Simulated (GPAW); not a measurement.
# InSe (GaSe-type monolayer): G0W0 on several meshes in GPAW

Aim: the GW shift of InSe (GaSe-type monolayer) against the k mesh.

Calculated with GPAW 26.7.0; PBE and many-body steps on it, plane waves.

### Step 1. Set-up

The cell holds 4 atoms: 2 In and 2 Se. Its edges and angles: a = 4.068 Å, b = 4.068 Å, c = 16.000 Å, α = 90.0°, β = 90.0°, γ = 120.0°. Vacuum lies along c.

Coordinates:

```xyz
4
Lattice="4.0679 0.0000 0.0000 -2.0340 3.5229 0.0000 0.0000 0.0000 16.0000" Properties=species:S:1:pos:R:3
In    0.0000    2.3486    9.4086
In    0.0000    2.3486    6.5914
Se    2.0340    1.1743   10.6886
Se    2.0340    1.1743    5.3114
```

The structure was relaxed with PBE. The runs that relaxed it are not among those shown.

### Step 2. Empty states on the mesh, 6×6×1 mesh, 251 bands

This step: GPAW 26.7.0; DFT, PBE, plane waves, PAW.

The sums over transitions need many empty states on a uniform mesh; this step solves for them.

run.py reads:

```python
import json
import numpy as np
from gpaw.mpi import world
from gpaw import GPAW

calc = GPAW('gs.gpw').fixed_density(kpts={'size': (6, 6, 1), 'gamma': True},
    nbands=292,
    convergence={'bands': 251},
    txt='nscf.txt')
calc.write('full.gpw', mode='all')
res = {}
kpts = calc.get_ibz_k_points()
res['kpts'] = kpts
res['eigenvalues'] = [calc.get_eigenvalues(kpt=k) for k in range(len(kpts))]
res['n_electrons'] = calc.get_number_of_electrons()

if world.rank == 0:
    with open('result.json', 'w') as f:
        json.dump(res, f, default=lambda x: x.tolist())
```

Command:

```
mpirun -n 4 gpaw python run.py
```

Numbers of over 12 decimals in the logs are rounded to 6 here.

What it wrote:

```text
Diagonalizing LCAO Hamiltonian
Converting LCAO to pw mode
convergence criteria:
- Maximum integral of absolute [eigenst]ate change: 4e-08 eV^2 / valence electron
maximum number of iterations: 100

SCF iterations
|iter     |     time |      energy | eigst |  dens |
|iter:   1|  |             | +4.25 |       |
|iter:   2|  |             | +3.05 |       |
|iter:   3|  |             | +1.94 |       |
[...]
|iter:  17|  |             | -7.00 |       |
|iter:  18|  |             | -7.32 |       |
|iter:  19|  |             | -7.58c|       |
SCF steps: 19
  __  _  _
 | _ |_)|_||  |
 |__||  | ||/\| - 26.7.0

Input parameters:
  mode=PW(ecut=450.000000),
  convergence={'bands': 251},
  gpts=array([20, 20, 80]),
  kpts=MonkhorstPack(size=(6, 6, 1), gamma=True),
  maxiter=100,
  nbands=292,
  occupations=Occupations(name='fermi-dirac', width=0.001, fixmagmom=False),
  parallel={},
  xc=XC(name='PBE')
# Writing to full.gpw (mode='all')
  [... matrices ...]

timing:  # [seconds]
  Total: 0.075  # ━━━━━━━━━━━━━━━━━━━━━━━━━━━━━━━━━━━━━━━━━━━━━━━━━━━━━━━━━━━
```

Elapsed: 1.8 min, on 4 MPI ranks of Arm Neoverse V2, shared host; peak memory 1.3 GiB.

Numbers from this step:

- gap: 1.460 eV
- k of the valence top: 0.1667, 0, 0
- k of the conduction bottom: 0, 0, 0
- least direct gap: 1.525 eV
- k points computed: 7
- lowest point of the top converged band, above the valence top: 55.9855 eV

On this mesh the gap is 1.460 eV.

### Step 3. 6×6×1

G0W0 replaces the xc potential by the self-energy, built once from these orbitals. Only a window of levels is corrected, while the sums run over the empty bands that the input names.

This step: G0W0 on PBE, plane waves, PAW.

run.py reads:

```python
import json
import numpy as np
from gpaw.mpi import world
from gpaw.response.g0w0 import G0W0

gw = G0W0('full.gpw',
    filename='gw',
    kpts=[0, 1],
    bands=(17, 21),
    ecut=18,
    nbands=39,
    truncation='2D',
    integrate_gamma='sphere',
    q0_correction=True,
    frequencies={'type': 'nonlinear', 'domega0': 0.15, 'omega2': 15.0},
    eta=0.1,
    nblocksmax=True)
gw.calculate()
res = {mode: {k: v for k, v in r.items() if k != 'sigma_eskwn'}
       for mode, r in gw.all_results.items()}

if world.rank == 0:
    with open('result.json', 'w') as f:
        json.dump(res, f, default=lambda x: x.tolist())
```

Command:

```
mpirun -n 4 gpaw python run.py
```

What it wrote:

```text
Using integrator: PointIntegrator
NonLinearFrequencyDescriptor(from 0.000 to 26.946 eV, 104 points)
Nonperiodic BCs:  [False False  True]
Using integrator: PointIntegrator
NonLinearFrequencyDescriptor(from 0.000 to 26.946 eV, 104 points)
Nonperiodic BCs:  [False False  True]
Applying analytical 2D correction to W:
    Evaluating Gamma point contribution to W on a 25x25x1 grid
  ___  _ _ _
 |   || | | |
 | | || | | |
 |__ ||_____|
 |___|

BZ k-points: Symmetries present (total): 12

  [... matrices ...]
36 k-points: 6 x 6 x 1 Monkhorst-Pack grid + [1/12,1/12,0.000000]
7 k-points in the irreducible part of the Brillouin zone
       k-points in crystal coordinates                weights
   0:     0.00000000    0.00000000    0.00000000          1/36
   1:     0.16666667    0.00000000    0.00000000          6/36
   2:     0.33333333   -0.16666667    0.00000000          6/36
   3:     0.33333333    0.00000000    0.00000000          6/36
   4:     0.33333333    0.33333333    0.00000000          2/36
   5:     0.50000000    0.33333333    0.00000000         12/36
   6:     0.50000000    0.50000000    0.00000000          3/36

Distributing spins, k-points and bands (1 x 2 x 4) over 1 process
Number of blocks: 4

Quasi particle states:
k-points (IBZ indices): [0, 1]
Band range: (17, 21)
  [... matrices ...]
Computational parameters:
Plane wave cut-off: 18 eV
Number of bands: 39
Coulomb cutoff: 2D
Broadening: 0.1 eV

fxc modes: GW
Kernel: RPA
Using full-frequency real axis integration
Summing all q:

Calculating screened Coulomb potential
2D Coulomb truncation
NonLinearFrequencyDescriptor(from 0.000 to 26.946 eV, 104 points)
Removing empty qpoint cache files...

Calculating chi0 body with:
    Ground state adapter containing:
    Number of spins: 1
    Number of kpoints: 36
    Number of irreducible kpoints: 7
    Number of completely occupied states: 19
    Number of partially occupied states: 19
    Occupied states memory: 9.27734375 M / cpu

    Linear response parametrization:
    q_c: [1.3877787807814457e-17, 1.3877787807814457e-17, 0.0]
    Number of frequency points: 104
    Planewave cutoff: 18.0
    Number of bands: 39
    Number of planewaves: 53
    Broadening (eta): 0.1
    comm.size: 4
    kncomm.size: 1
    blockcomm.size: 4

    Memory estimate of potentially large arrays:
        chi0_wGG: 1.114410 M / cpu
Integrating chi0 body.

Symmetries of q_c:
    Direct symmetries (Uq -> q): 12
    Indirect symmetries (TUq -> q): 12
In total 24 allowed symmetries.

  [... matrices ...]
7 groups of equivalent kpoints. 80.555556% reduction.

Integral kind: spectral function
Integrating chi0 head and wings.

Symmetries of q_c:
    Direct symmetries (Uq -> q): 12
    Indirect symmetries (TUq -> q): 12
In total 24 allowed symmetries.

  [... matrices ...]
7 groups of equivalent kpoints. 80.555556% reduction.

Integral kind: spectral function wings

Calculating chi0 body with:
    Ground state adapter containing:
    Number of spins: 1
    Number of kpoints: 36
    Number of irreducible kpoints: 7
    Number of completely occupied states: 19
    Number of partially occupied states: 19
[... the further q-points ...]

Results:
f:      Occupation numbers
eps:     KS-eigenvalues [eV]
vxc:     KS vxc [eV]
exx:     Exact exchange [eV]
sigma:   Self-energies [eV]
dsigma:  Self-energy derivatives
Z:       Renormalization factors
qp:      QP-energies [eV]

k-point 0 (0): (0.000, 0.000, 0.000)                GW
band       f     eps     vxc     exx   sigma  dsigma       Z      qp
                                                                   GW
  17   1.000  -1.375 -15.545 -17.810   2.435  -0.323   0.756  -1.246
  18   1.000  -0.955 -13.315 -15.303   1.927  -0.313   0.762  -1.002
  19   0.000   0.570 -13.223  -9.971  -1.395  -0.274   0.785   2.029
  20   0.000   1.776 -11.982  -8.086  -1.939  -0.258   0.795   3.332

k-point 1 (1): (0.167, 0.000, 0.000)                GW
band       f     eps     vxc     exx   sigma  dsigma       Z      qp
                                                                   GW
  17   1.000  -1.638 -15.224 -17.599   2.483  -0.333   0.750  -1.557
  18   1.000  -0.890 -13.585 -15.557   1.990  -0.311   0.763  -0.875
  19   0.000   1.484 -14.345 -10.700  -1.464  -0.284   0.779   3.183
  20   0.000   2.476 -11.501  -7.449  -2.099  -0.282   0.780   4.000
```

Wall time 19 s (4 MPI ranks); peak memory 1.8 GiB; 77 s of CPU time.

This step gave:

```
G0W0 gap on the points computed              : 2.904 eV
least direct G0W0 gap on the computed points : 3.031 eV
Z at the valence top                         : 0.7628
Z at the conduction bottom                   : 0.7850
starting gap on the mesh                     : 1.460 eV
k of the valence top                         : 0.1667, 0, 0
k of the conduction bottom                   : 0, 0, 0
```

The gap on the mesh goes from 1.46 eV to 2.90 eV, a correction of +1.44 eV.

### Step 4. Empty states on the mesh, 9×9×1 mesh, 49 bands

This step: DFT, PBE, plane waves, PAW.

run.py reads:

```python
import json
import numpy as np
from gpaw.mpi import world
from gpaw import GPAW

calc = GPAW('gs.gpw').fixed_density(kpts={'size': (9, 9, 1), 'gamma': True},
    nbands=57,
    convergence={'bands': 49},
    txt='nscf.txt')
calc.write('full.gpw', mode='all')
res = {}
kpts = calc.get_ibz_k_points()
res['kpts'] = kpts
res['eigenvalues'] = [calc.get_eigenvalues(kpt=k) for k in range(len(kpts))]
res['n_electrons'] = calc.get_number_of_electrons()

if world.rank == 0:
    with open('result.json', 'w') as f:
        json.dump(res, f, default=lambda x: x.tolist())
```

Command:

```
mpirun -n 4 gpaw python run.py
```

What it wrote:

```text
Diagonalizing LCAO Hamiltonian
Converting LCAO to pw mode
convergence criteria:
- Maximum integral of absolute [eigenst]ate change: 4e-08 eV^2 / valence electron
maximum number of iterations: 100

SCF iterations
|iter     |     time |      energy | eigst |  dens |
|iter:   1|  |             | +3.17 |       |
|iter:   2|  |             | +1.78 |       |
|iter:   3|  |             | +0.85 |       |
[...]
|iter:  10|  |             | -6.21 |       |
|iter:  11|  |             | -7.05 |       |
|iter:  12|  |             | -7.46c|       |
SCF steps: 12
  __  _  _
 | _ |_)|_||  |
 |__||  | ||/\| - 26.7.0

Input parameters:
  mode=PW(ecut=450.000000),
  convergence={'bands': 49},
  gpts=array([20, 20, 80]),
  kpts=MonkhorstPack(size=(9, 9, 1), gamma=True),
  maxiter=100,
  nbands=57,
  occupations=Occupations(name='fermi-dirac', width=0.001, fixmagmom=False),
  parallel={},
  xc=XC(name='PBE')
# Writing to full.gpw (mode='all')
  [... matrices ...]

timing:  # [seconds]
  Total: 0.040  # ━━━━━━━━━━━━━━━━━━━━━━━━━━━━━━━━━━━━━━━━━━━━━━━━━━━━━━━━━━━
```

Wall time 13 s (4 MPI ranks); peak memory 0.92 GiB.

This step gave:

| Item | Value |
| --- | --- |
| gap | 1.463 eV |
| k of the valence top | 0.1111, 0, 0 |
| k of the conduction bottom | 0, 0, 0 |
| least direct gap | 1.525 eV |
| k points computed | 12 |
| lowest point of the top converged band, above the valence top | 15.18 eV |

On this mesh the gap is 1.463 eV.

### Step 5. 9×9×1

This step: G0W0 on PBE, plane waves, PAW.

run.py reads:

```python
import json
import numpy as np
from gpaw.mpi import world
from gpaw.response.g0w0 import G0W0

gw = G0W0('full.gpw',
    filename='gw',
    kpts=[0, 1],
    bands=(17, 21),
    ecut=18,
    nbands=39,
    truncation='2D',
    integrate_gamma='sphere',
    q0_correction=True,
    frequencies={'type': 'nonlinear', 'domega0': 0.15, 'omega2': 15.0},
    eta=0.1,
    nblocksmax=True)
gw.calculate()
res = {mode: {k: v for k, v in r.items() if k != 'sigma_eskwn'}
       for mode, r in gw.all_results.items()}

if world.rank == 0:
    with open('result.json', 'w') as f:
        json.dump(res, f, default=lambda x: x.tolist())
```

Command:

```
mpirun -n 4 gpaw python run.py
```

What it wrote:

```text
Using integrator: PointIntegrator
NonLinearFrequencyDescriptor(from 0.000 to 27.406 eV, 105 points)
Nonperiodic BCs:  [False False  True]
Using integrator: PointIntegrator
NonLinearFrequencyDescriptor(from 0.000 to 27.406 eV, 105 points)
Nonperiodic BCs:  [False False  True]
Applying analytical 2D correction to W:
    Evaluating Gamma point contribution to W on a 17x17x1 grid
  ___  _ _ _
 |   || | | |
 | | || | | |
 |__ ||_____|
 |___|

BZ k-points: Symmetries present (total): 12

  [... matrices ...]
81 k-points: 9 x 9 x 1 Monkhorst-Pack grid
12 k-points in the irreducible part of the Brillouin zone
       k-points in crystal coordinates                weights
   0:     0.00000000    0.00000000    0.00000000          1/81
   1:     0.11111111    0.00000000    0.00000000          6/81
   2:     0.22222222   -0.11111111    0.00000000          6/81
[...]
9:     0.44444444    0.00000000    0.00000000          6/81
          ...
  11:     0.44444444    0.44444444    0.00000000          6/81

Distributing spins, k-points and bands (1 x 2 x 4) over 1 process
Number of blocks: 4

Quasi particle states:
k-points (IBZ indices): [0, 1]
Band range: (17, 21)
  [... matrices ...]
Computational parameters:
Plane wave cut-off: 18 eV
Number of bands: 39
Coulomb cutoff: 2D
Broadening: 0.1 eV

fxc modes: GW
Kernel: RPA
Using full-frequency real axis integration
Summing all q:

Calculating screened Coulomb potential
2D Coulomb truncation
NonLinearFrequencyDescriptor(from 0.000 to 27.406 eV, 105 points)
Removing empty qpoint cache files...

Calculating chi0 body with:
    Ground state adapter containing:
    Number of spins: 1
    Number of kpoints: 81
    Number of irreducible kpoints: 12
    Number of completely occupied states: 19
[...]
q_c: [0.0, 0.0, 0.0]
    Number of frequency points: 105
    Planewave cutoff: 18.0
    Number of bands: 39
    Number of planewaves: 53
    Broadening (eta): 0.1
    comm.size: 4
    kncomm.size: 1
    blockcomm.size: 4

    Memory estimate of potentially large arrays:
        chi0_wGG: 1.125126 M / cpu
Integrating chi0 body.

Symmetries of q_c:
    Direct symmetries (Uq -> q): 12
    Indirect symmetries (TUq -> q): 12
In total 24 allowed symmetries.

  [... matrices ...]
12 groups of equivalent kpoints. 85.185185% reduction.

Integral kind: spectral function
Integrating chi0 head and wings.

Symmetries of q_c:
    Direct symmetries (Uq -> q): 12
    Indirect symmetries (TUq -> q): 12
In total 24 allowed symmetries.

  [... matrices ...]
12 groups of equivalent kpoints. 85.185185% reduction.

Integral kind: spectral function wings

Calculating chi0 body with:
    Ground state adapter containing:
    Number of spins: 1
    Number of kpoints: 81
    Number of irreducible kpoints: 12
    Number of completely occupied states: 19
    Number of partially occupied states: 19
    Occupied states memory: 9.27734375 M / cpu

[... the further q-points ...]

Results:
f:      Occupation numbers
eps:     KS-eigenvalues [eV]
vxc:     KS vxc [eV]
exx:     Exact exchange [eV]
sigma:   Self-energies [eV]
dsigma:  Self-energy derivatives
Z:       Renormalization factors
qp:      QP-energies [eV]

k-point 0 (0): (0.000, 0.000, 0.000)                GW
band       f     eps     vxc     exx   sigma  dsigma       Z      qp
                                                                   GW
  17   1.000  -1.375 -15.545 -17.772   2.382  -0.321   0.757  -1.257
  18   1.000  -0.955 -13.315 -15.309   1.945  -0.317   0.759  -0.993
  19   0.000   0.570 -13.223 -10.022  -1.345  -0.265   0.791   2.037
[...]
k-point 1 (1): (0.111, 0.000, 0.000)                GW
band       f     eps     vxc     exx   sigma  dsigma       Z      qp
                                                                   GW
[...]
19   0.000   1.133 -14.023 -10.630  -1.344  -0.272   0.786   2.744
  20   0.000   2.350 -12.484  -8.444  -1.943  -0.271   0.787   3.999
```

Run time: 43 s. Hardware: 4 MPI ranks; peak memory 2.3 GiB.

Numbers from this step:

- G0W0 gap on the points computed: 2.933 eV
- least direct G0W0 gap on the computed points: 3.030 eV
- Z at the valence top: 0.7634
- Z at the conduction bottom: 0.7906
- starting gap on the mesh: 1.463 eV
- k of the valence top: 0.1111, 0, 0
- k of the conduction bottom: 0, 0, 0

Against G0W0 in GPAW (6×6×1 mesh, 39 bands, screening to 18 eV, full frequency, Hilbert transform), the gap moves by +0.029 eV.

### Step 6. The runs together

Times are wall times on 4 MPI ranks of Arm Neoverse V2, shared host, good to a factor of about two.

```
  run   mesh  bands  screening cutoff (eV)  DFT gap (eV)  gap on the mesh (eV)  direct (eV)  time
6×6×1  6×6×1     39                     18         1.460                 2.904        3.031  19 s
9×9×1  9×9×1     39                     18         1.463                 2.933        3.030  43 s
```

### Step 7. Outcome

```json
{"6×6×1": "2.904 eV", "9×9×1": "2.933 eV", "known limits": "not at the basis limit; no spin-orbit coupling"}
```

9×9×1: +0.029 eV against 6×6×1. Bands and cutoff are finite, so the gap is not at the basis limit. The miss can reach some tenths of an eV and take either sign; the mesh is an error of its own. These stock PAW sets were not made for GW; the filled d or f shell of Se lies in the frozen core, which bears on start and correction. In the G0W0 runs levels were corrected at 2 k points alone, so a gap called «on the mesh» is the least over those, and an edge elsewhere would be missed. Mesh or cutoff lie under what a gap needs, so these runs test behaviour and cost; their gaps are not to be quoted. The many-body steps are scalar-relativistic: spin-orbit coupling is not in them.

[Paths, hosts, dates, memory and timing lines, banners, echoed tables and standing remarks are left out of the program output.]

[Logs are printed without paths, hosts, clocks, repeated set-up lines and the standing remarks that a program may print on its own settings, such as how far it seeks lower states.]

[Runs of the session that timed out or met a known fault of the program may be left out.]

[Hosts, paths, dates, database ids (printed as entryN), source tags and the programs' standing remarks are cut or masked in the printed files.]
